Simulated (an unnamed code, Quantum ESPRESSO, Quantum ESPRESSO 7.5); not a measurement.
# Thickness dependence of 1T-CdI2

Wanted: polarisability and band edges of 1T-CdI2, layer by layer.

Main program and level: Quantum ESPRESSO 7.5; plane-wave DFT, PBE, GBRV ultrasoft pseudopotentials (geometry by the unnamed code with PAW datasets; geometry under PBE and PBE-D3(BJ)).

**1. Set-up**

The cell holds 3 atoms: 2 I and 1 Cd. Cell: a = 4.330 Å, b = 4.330 Å, c = 19.423 Å, α = 90.0°, β = 90.0°, γ = 120.0°. It derives from CdI2. Vacuum lies along c.

**2. Relaxation with the unnamed code, 1 layer**

A relaxation in the unnamed code fixes the structure of this slab for the runs on it.

File input.yaml:

```yaml
crystal:
  lattice:
    - [4.33, 0.0, 0.0]
    - [-2.165, 3.7498899984, 0.0]
    - [0.0, 0.0, 19.4229326583]
  atoms:
    - { symbol: I, position: [0.6666666667, 0.3333333333, 0.4376270128] }
    - { symbol: Cd, position: [0.0, 0.0, 0.5] }
    - { symbol: I, position: [0.3333333333, 0.6666666667, 0.5623729872] }
kpoints:
  mp_grid: { grid: [6, 6, 1] }
hamiltonian:
  xc: pbe
scf:
  occupations: { method: fermi_dirac, width: 0.05 }
  convergence: { dr2_threshold: 1.0e-08 }
efield:
  axis: 3
  dipole_correction: true
  ramp_position: 0.97
  ramp_width: 0.04
relax:
  f_tol: 0.01
  cell: { fix: [c, alpha, beta] }
output:
  write_potential: true
  write_density: true
  volumetric_format: npy
```

Launch:

```sh
> dft run input.yaml --threads 4 --pin off --max-ram 8192MiB --backend cpu --events-out ev --progress --plain --runs-dir out
```

Numbers of over 12 decimals in the logs are rounded to 6 here.

The log of the run:

```text
Warning: relax.cell: scf.convergence.dr2_threshold = 1e-8 eV is looser than the 3e-10 eV advised for a relaxation that steers and ends on the stress (1e-10 eV for each atom of the cell: 3). What an SCF threshold leaves in a stress goes as its square root, and in the free energy as the threshold itself, and one threshold admits the most on a small cell: [figures from the program's tests cut] Set scf.convergence.dr2_threshold to 3e-10 eV or tighter. The threshold is an SCF's pass mark: one that does not reach it within its budget of iterations ends unconverged, or closes short of it on a stop that the run arms, and scf.convergence.dr2_threshold's page says what that costs each kind of run
Engine: dft, x86_64-unknown-linux-gnu
Pseudopotentials: kind: paw
Pseudopotential: I, paw, valence charge 17, recommended cutoff 420 eV (normal), I.paw
Pseudopotential: Cd, paw, valence charge 20, recommended cutoff 420 eV (normal), Cd.paw
Functional definition: PBE
  parameter kappa = 0.804
  parameter beta = 0.066725
  exchange = pbe_x(kappa = kappa, mu = beta*pi^2/3)
  correlation = pbe_c(beta = beta)
Crystal: 3 atoms, lattice volume = 315.371 Å³
Basis set: ecut = 420 eV, 6191 PW (Γ), exchange–correlation on 60×60×270 points (8 copies of the dense FFT grid, shifted against one another)
Bands: 33, of which v1, the nominal top of the filled ones, is band 27 counted from 1 (26 counted from 0)
Symmetry: 6 space group operations
k-points: 7 of 36 (time reversal used)
Non-local potential: I, projectors of the file, l = 0: 2, l = 1: 2, l = 2: 2, l = 3: 2
Non-local potential: Cd, projectors of the file, l = 0: 3, l = 1: 2, l = 2: 2, l = 3: 1
PAW form: soft (Blöchl's): semilocal exchange-correlation on the pseudo side does not see the compensation charge
PAW one-centre angular grid: I, 590 points (default); XC on 64 Gauss nodes
PAW one-centre angular grid: Cd, 590 points (default); XC on 64 Gauss nodes
Initial density: superposition of atomic densities (neutral atoms: chi_scale 0, normalization atom), corrected by the library's trained network
Initial wavefunctions: pseudopotential atomic-orbital guess
Functional: x = pbe(κ = 0.804, μ = 0.219515), c = pbe(β = 0.066725)
SCF iter   1: F=—  HF=-23280.531590 eV  |F-HF|=—  |Δ(HF+E_count)|=         —  Δρ=8.65e-4  dr2=2.17e-3  ethr=1.77e-3  p=0.000 e·Å  D=4.96e-5 V/Å  ΔV_dip=-0.00 eV  dr2_dipole=7.14e-8  V_vac-E_F(+/−)=4.77/4.77 eV  ⟨swp⟩=12.3  Hψ=1354  notcnv=0  defer=4
efield: sawtooth ramp at fractional position 0.9700 (set: `efield.ramp_position`, or a place that a band, a saddle search or an elastic batch's reference lends), width 0.0400; the density the first Hamiltonian is built on has a dipole p = 0.000 e·Å; the dipole correction subtracts the counter field D = 4.96e-5 V/Å, which shifts the + side's vacuum level by -0.00 eV against the − side's; the planar-averaged density in the ramp window peaks in size at 1.2e-5 e/Å³
preconditioner: auto → Resta (q_TF=auto, 2.033 Å⁻¹)  ε∞=1.8  [insulator: Δε(μ)=2.784 eV  Ē_g=11.851 eV  σ=0.050 eV  W_gap=1.00  n_scr=54 (ndim 8)  ℏωp=10.7 eV  f_vac=0.697  D(μ)=0.00/eV (n_scr^D=0)  ε∞_Penn≈1.8  vacuum switching on, ρ_ref=1.0e-2 e/Å³]
SCF iter   2: F=—  HF=-23280.533593 eV  |F-HF|=—  |Δ(HF+E_count)|=   2.00e-3  Δρ=4.25e-4  dr2=4.26e-4  ethr=4.02e-6  p=-0.000 e·Å  D=-4.04e-5 V/Å  ΔV_dip=0.00 eV  dr2_dipole=9.52e-8  V_vac-E_F(+/−)=4.73/4.73 eV  ⟨swp⟩=3.0  Hψ=561  notcnv=0  defer=11
SCF iter   3: F=—  HF=-23280.534245 eV  |F-HF|=—  |Δ(HF+E_count)|=   6.52e-4  Δρ=1.43e-4  dr2=4.67e-5  ethr=7.89e-7  p=0.000 e·Å  D=9.74e-5 V/Å  ΔV_dip=-0.00 eV  dr2_dipole=1.93e-7  V_vac-E_F(+/−)=4.72/4.72 eV  ⟨swp⟩=2.9  Hψ=342  notcnv=0  defer=11
SCF iter   4: F=—  HF=-23280.534364 eV  |F-HF|=—  |Δ(HF+E_count)|=   1.19e-4  Δρ=3.48e-5  dr2=4.97e-6  ethr=8.64e-8  p=-0.000 e·Å  D=-1.23e-4 V/Å  ΔV_dip=0.00 eV  dr2_dipole=5.18e-7  V_vac-E_F(+/−)=4.71/4.71 eV  ⟨swp⟩=2.3  Hψ=343  notcnv=0  defer=11
SCF iter   5: F=—  HF=-23280.534453 eV  |F-HF|=—  |Δ(HF+E_count)|=   8.86e-5  Δρ=1.56e-5  dr2=1.63e-6  ethr=9.21e-9  p=0.000 e·Å  D=1.23e-4 V/Å  ΔV_dip=-0.00 eV  dr2_dipole=3.45e-7  V_vac-E_F(+/−)=4.71/4.71 eV  ⟨swp⟩=2.7  Hψ=482  notcnv=0  defer=12
SCF iter   6: F=—  HF=-23280.534453 eV  |F-HF|=—  |Δ(HF+E_count)|=   2.02e-7  Δρ=8.63e-6  dr2=1.75e-7  ethr=3.02e-9  p=-0.000 e·Å  D=-2.41e-6 V/Å  ΔV_dip=0.00 eV  dr2_dipole=5.44e-9  V_vac-E_F(+/−)=4.71/4.71 eV  ⟨swp⟩=2.1  Hψ=265  notcnv=0  defer=12
SCF iter   7: F=—  HF=-23280.534453 eV  |F-HF|=—  |Δ(HF+E_count)|=   8.04e-8  Δρ=2.15e-6  dr2=1.06e-8  ethr=3.25e-10  p=0.000 e·Å  D=1.37e-5 V/Å  ΔV_dip=-0.00 eV  dr2_dipole=4.43e-11  V_vac-E_F(+/−)=4.71/4.71 eV  ⟨swp⟩=2.0  Hψ=401  notcnv=0  defer=12
SCF iter   8: F=-23280.534453 eV  HF=-23280.534453 eV  |F-HF|=5.73e-9  |Δ(HF+E_count)|=   5.06e-8  Δρ=4.56e-7  dr2=5.41e-10  ethr=1.85e-11  p=0.000 e·Å  D=1.22e-5 V/Å  ΔV_dip=-0.00 eV  dr2_dipole=2.76e-13  V_vac-E_F(+/−)=4.71/4.71 eV  ⟨swp⟩=9.1  Hψ=1317  notcnv=0
SCF 1 converged in 8 iterations: F = -23280.534453 eV  dr2 = 5.41e-10
  greatest PAW one-centre occupation: 1.000 electrons in one spin orbital (limit 2), on the Cd atom at site 1 (counted from 0), in its partial waves of l = 0
relax step   1: F+E_penalty+E_count = -23280.53445287 eV  Δ(F+E_penalty+E_count) = +0.000e0 eV  max|allowed force component| = 3.273e0 eV/Å  Δτ_max = 0.0000 Å  P = +4.333 GPa  Ω = 315.371 Å³  fix = [c, alpha, beta]  reactions: c +4.030 GPa  (8 SCF iters, accepted)
Crystal: 3 atoms, lattice volume = 321.901 Å³
Basis set: ecut = 420 eV, 6335 PW (Γ), exchange–correlation on 60×60×270 points (8 copies of the dense FFT grid, shifted against one another)
Initial density: handed on by an earlier stage of this run
Initial wavefunctions: those handed on with the density
iter 1 solved again at ethr=2.67e-5 eV; its pass at ethr=3.10e-3 eV (dr2=1.44e-2 eV) is discarded
SCF iter   1: F=—  HF=-23281.594982 eV  |F-HF|=—  |Δ(HF+E_count)|=         —  Δρ=2.66e-3  dr2=1.33e-2  ethr=2.67e-5  p=-0.000 e·Å  D=-1.06e-5 V/Å  ΔV_dip=0.00 eV  dr2_dipole=6.31e-10  V_vac-E_F(+/−)=4.95/4.95 eV  ⟨swp⟩=2.4  Hψ=1469  notcnv=0
[...]
relax step   5: F+E_penalty+E_count = -23282.03841236 eV  Δ(F+E_penalty+E_count) = -1.390e-2 eV  max|allowed force component| = 1.957e-2 eV/Å  Δτ_max = 0.0565 Å  P = -0.039 GPa  Ω = 316.188 Å³  energy of the carried Pulay correction = -5.280e-5 eV  fix = [c, alpha, beta]  reactions: c -0.033 GPa  (7 SCF iters, accepted)
[...]
relax step   6: F+E_penalty+E_count = -23282.03856436 eV  Δ(F+E_penalty+E_count) = -1.520e-4 eV  max|allowed force component| = 1.881e-4 eV/Å  Δτ_max = 0.0033 Å  P = -0.010 GPa  Ω = 315.835 Å³  energy of the carried Pulay correction = -3.001e-5 eV  fix = [c, alpha, beta]  reactions: c +0.001 GPa  (5 SCF iters, accepted)
Initial wavefunctions: pseudopotential atomic-orbital guess (no wavefunctions were taken with the density)
iter 1 solved again at ethr=7.82e-6 eV; its pass at ethr=3.10e-3 eV (dr2=4.22e-3 eV) is discarded
SCF iter   1: F=—  HF=-23282.037188 eV  |F-HF|=—  |Δ(HF+E_count)|=         —  Δρ=5.61e-5  dr2=4.78e-7  ethr=7.82e-6  p=-0.000 e·Å  D=-1.05e-5 V/Å  ΔV_dip=0.00 eV  dr2_dipole=2.42e-9  V_vac-E_F(+/−)=5.15/5.15 eV  ⟨swp⟩=4.1  Hψ=1729  notcnv=0
efield: sawtooth ramp at fractional position 0.9700 (set: `efield.ramp_position`, or a place that a band, a saddle search or an elastic batch's reference lends), width 0.0400; the density the first Hamiltonian is built on has a dipole p = -0.000 e·Å; the dipole correction subtracts the counter field D = -1.05e-5 V/Å, which shifts the + side's vacuum level by +0.00 eV against the − side's; the planar-averaged density in the ramp window peaks in size at 3.2e-6 e/Å³
eigensolver tolerance schedule: the retry pair's looser diagonalisation over-reported the residual by 8838.55 of it (diagonalisation noise at an unbounded share of the residual, at the tolerance the schedule requests for it); recorded, not acted on — ethr = c·dr2/N_el stays at c = 1.0e-1
preconditioner: auto → Resta (q_TF=auto, 2.033 Å⁻¹)  ε∞=1.9  [insulator: Δε(μ)=2.503 eV  Ē_g=11.131 eV  σ=0.050 eV  W_gap=1.00  n_scr=54 (ndim 8)  ℏωp=10.7 eV  f_vac=0.650  D(μ)=0.00/eV (n_scr^D=0)  ε∞_Penn≈1.9  vacuum switching on, ρ_ref=9.0e-3 e/Å³]
SCF iter   2: F=—  HF=-23282.038154 eV  |F-HF|=—  |Δ(HF+E_count)|=   9.66e-4  Δρ=2.85e-5  dr2=2.18e-7  ethr=8.85e-10  p=0.000 e·Å  D=3.81e-6 V/Å  ΔV_dip=-0.00 eV  dr2_dipole=1.21e-9  V_vac-E_F(+/−)=5.15/5.15 eV  ⟨swp⟩=3.9  Hψ=622  notcnv=0  defer=1
SCF iter   3: F=—  HF=-23282.038355 eV  |F-HF|=—  |Δ(HF+E_count)|=   2.01e-4  Δρ=1.87e-5  dr2=4.75e-8  ethr=4.04e-10  p=-0.000 e·Å  D=-3.51e-6 V/Å  ΔV_dip=0.00 eV  dr2_dipole=7.41e-11  V_vac-E_F(+/−)=5.15/5.15 eV  ⟨swp⟩=2.4  Hψ=310  notcnv=0  defer=1
SCF iter   4: F=—  HF=-23282.038583 eV  |F-HF|=—  |Δ(HF+E_count)|=   2.28e-4  Δρ=1.98e-6  dr2=1.21e-8  ethr=8.79e-11  p=0.000 e·Å  D=8.40e-6 V/Å  ΔV_dip=-0.00 eV  dr2_dipole=3.59e-9  V_vac-E_F(+/−)=5.15/5.15 eV  ⟨swp⟩=3.1  Hψ=373  notcnv=0  defer=1
iter 5 met the thresholds in force, and the SCF goes on: an eigenvalue changes by 8.10 meV, over its tolerance of 3.16 meV (output.eigenvalues, Limitations)
SCF iter   5: F=-23282.038591 eV  HF=-23282.038589 eV  |F-HF|=2.42e-6  |Δ(HF+E_count)|=   6.01e-6  Δρ=8.56e-7  dr2=4.79e-9  ethr=1.85e-11  p=-0.000 e·Å  D=-8.29e-6 V/Å  ΔV_dip=0.00 eV  dr2_dipole=1.46e-9  V_vac-E_F(+/−)=5.15/5.15 eV  ⟨swp⟩=14.9  Hψ=1561  notcnv=0
SCF iter   6: F=-23282.038591 eV  HF=-23282.038591 eV  |F-HF|=6.02e-7  |Δ(HF+E_count)|=   1.83e-6  Δρ=3.54e-7  dr2=5.52e-10  ethr=8.86e-12  p=-0.000 e·Å  D=-3.47e-6 V/Å  ΔV_dip=0.00 eV  dr2_dipole=9.45e-11  V_vac-E_F(+/−)=5.15/5.15 eV  ⟨swp⟩=9.4  Hψ=1299  notcnv=0
SCF 7 converged in 6 iterations: F = -23282.038591 eV  dr2 = 5.52e-10
relax step   7: F+E_penalty+E_count = -23282.03859133 eV  Δ(F+E_penalty+E_count) = -2.697e-5 eV  max|allowed force component| = 1.768e-4 eV/Å  Δτ_max = 0.0000 Å  P = -0.011 GPa  Ω = 315.835 Å³  fix = [c, alpha, beta]  reactions: c -0.000 GPa  stress off target by 1.66e-2 GPa on what of the cell is left free  SCF on the basis re-selected at this cell (its energy is not comparable with the rows above)  (6 SCF iters)
basis re-selected at this cell: Δ(F+E_penalty+E_count) = -2.697e-5 eV, ΔP = -0.001 GPa vs the last step (what re-selecting the basis moved, of the pressure what is left beyond the Pulay correction that the steps carried, after the strain that the cell walked since its last selection, with what the two solves' SCF thresholds leave and, on support functions, any second-order correction that the steps lacked; it is no m [...]
WARN: The input density's exchange-correlation potential varies sharply where the density is thin. Do not read a vacuum level from v_tot or v_xc, or from such a field of the output density. On a cell that repeats whose density bears no net charge and no dipole along the vacuum's axis use v_es (v_loc + v_h of the components); under efield.dipole_correction with no amplitude use v_es + v_field, which holds any external [...]
SCF converged after 6 iterations
an eigenvalue changed by more than its tolerance at an iteration that met the thresholds in force, so the SCF went on 1 time: the last check found none over its tolerance
Free energy (F): -23282.038591 eV
Harris-Foulkes:  -23282.038591 eV  (|F-HF|=6.02e-7)
Internal energy: -23282.038591 eV  (E = F + TS)
E sigma→0 (E₀):  -23282.038591 eV
Fermi energy:    -0.913089 eV
Dipole field:    D = 0.000007 V/Å  (p = 0.000012 e·Å, saw-weighted, corrected)
Work function:   Φ+ = 5.1507 eV   Φ− = 5.1508 eV
Levels:          The Fermi level and band energies are counted from a zero that moves with the ramp; work functions are not
--- Per-component energies (eV) ---
  E_band       = -1701.769731
  E_kinetic    = 880.781522
  E_local      = -36342.858401  (includes V_loc(G=0)·N_el)
  E_nonlocal   = -147.284116
  E_hartree    = 17879.489458
  E_xc         = -431.337591
  E_vxc        = -476.706695  (∫ρ·V_xc dr)
  E_paw        = -13716.661116  (= ΣΔE_a)
  E_vpaw       = -1374.683195  (= ΣTr[D̂ρ^β])
  E_aug_tail   = 0.000021  (compensation charges beyond the density's cutoff)
  E_efield     = 0.000000  (sawtooth field / dipole correction)
  E_vefield    = -0.000073  (∫n·V_field dr)
  E_ewald      = 8595.831632
  E_smearing   = -0.000000  (= −TS)
  E_closure    = -0.000000  (closes the sum)
  Σ components = -23282.038591   (vs F -23282.038591, Δ=0.00e0)
--- Forces (eV/Å), atoms counted from 1 ---
  atom   1  I      0.00000000    -0.00000000     0.00017683
  atom   2  Cd     0.00000000     0.00000000    -0.00001332
  atom   3  I      0.00000000     0.00000000    -0.00016351
  max |Σ_I F_I| component: 1.13e-9 eV/Å
--- Stress (GPa, compression-positive) ---
       -0.016553       0.000000      -0.000000
        0.000000      -0.016553       0.000000
        0.000000       0.000000      -0.000395
  P = ⅓ Tr σ = -0.0112 GPa (-0.112 kbar)
--- Band table (eV; the first three rows and the last of 7) ---
  k-point 0: bands = [... 23 lower, -2.4442, -2.4442, -2.1955, -2.1955, 0.6010, 2.3460, 3.8438, 3.8792, ... 2 higher]
  k-point 1: bands = [... 23 lower, -2.8060, -2.7600, -2.7482, -2.1916, 1.0620, 2.9629, 3.6269, 4.0411, ... 2 higher]
  k-point 2: bands = [... 23 lower, -3.4666, -3.2194, -2.5907, -2.2908, 0.6830, 3.0540, 4.1319, 4.7633, ... 2 higher]
  k-point 6: bands = [... 23 lower, -4.3029, -3.9855, -2.6664, -2.6664, 0.9283, 4.0555, 4.0555, 5.3994, ... 2 higher]
--- Relaxed structure (6 steps of the walk, 6 accepted, 1 SCFs on fresh bases) ---
  F+E_penalty+E_count = -23282.03859133 eV   max|allowed force component| = 1.768e-4 eV/Å   (the final SCF, on the basis selected at the relaxed cell)
  cell:  # Å, volume = 315.8348 Å³
    - [4.333185, 1.1788539336749602e-19, 0]
    - [-2.166593, 3.752649, 0]
    - [0, 0, 19.4229326583]
  atoms:
    - { symbol: I, position: [0.666667, 0.333333, 0.411595] }
    - { symbol: Cd, position: [0, 0, 0.500000] }
    - { symbol: I, position: [0.333333, 0.666667, 0.588404] }
```

Run time: 18 s. Hardware: 4 threads of Intel Xeon 6975P-C (Granite Rapids), shared host; peak memory 0.7 GiB; 33 s of CPU time.

Step by step:

```tsv
step	energy less that of the first step (eV)	largest force component (eV/Å)	pressure (GPa)	volume (Å³)
1	0.0000	3.2733	4.33	315.37
2	-1.0601	1.6102	1.87	321.90
3	-1.4541	0.4893	0.52	319.57
4	-1.4901	0.2441	-0.29	314.85
5	-1.5040	0.0196	-0.04	316.19
6	-1.5041	0.0002	-0.01	315.83
7*	-1.5041	0.0002	-0.01	315.83
```

Relaxation steps marked * repeat the geometry before them on a plane-wave basis chosen anew for their cell, so energy and pressure can jump there.

```tsv
cell as run	before	after	change
a (Å)	4.330	4.333	+0.1 %
b (Å)	4.330	4.333	+0.1 %
```

The atoms that moved most (Å, along periodic axes as changes of fractional coordinates times the final cell, across vacuum about the mean position):

```tsv
atom	dx	dy	dz	length
I1	0.000	0.000	-0.506	0.506
I3	0.000	0.000	0.506	0.506
```

The relaxed structure:

```xyz
3
Lattice="4.3332 0.0000 0.0000 -2.1666 3.7526 0.0000 0.0000 0.0000 19.4229" Properties=species:S:1:pos:R:3
I     2.1666    1.2509    7.9944
Cd    0.0000    0.0000    9.7115
I     0.0000    2.5018   11.4285
```

Numbers from this step:

* free energy: -23282.0386 eV
* Fermi energy: -0.9131 eV
* gap by band count: 2.503 eV
* symmetry operations: 6
* dipole along the normal: 1.21e-5 e·Å
* vacuum level at the upper face over a Fermi level inside the gap: 5.151 eV
* vacuum level at the lower face over a Fermi level inside the gap: 5.151 eV

[end of part 1 of 7]

[Logs are printed without paths, hosts, clocks, repeated set-up lines and the standing remarks that a program may print on its own settings, such as how far it seeks lower states.]

[Hosts, paths, dates, database ids (printed as entryN), source tags and the programs' standing remarks are cut or masked in the printed files.]

[Maps of the electrostatic potential energy from the unnamed code leave out the sawtooth potential of an applied field or a dipole correction, so their vacuum need not be flat; planar profiles and work functions include it.]
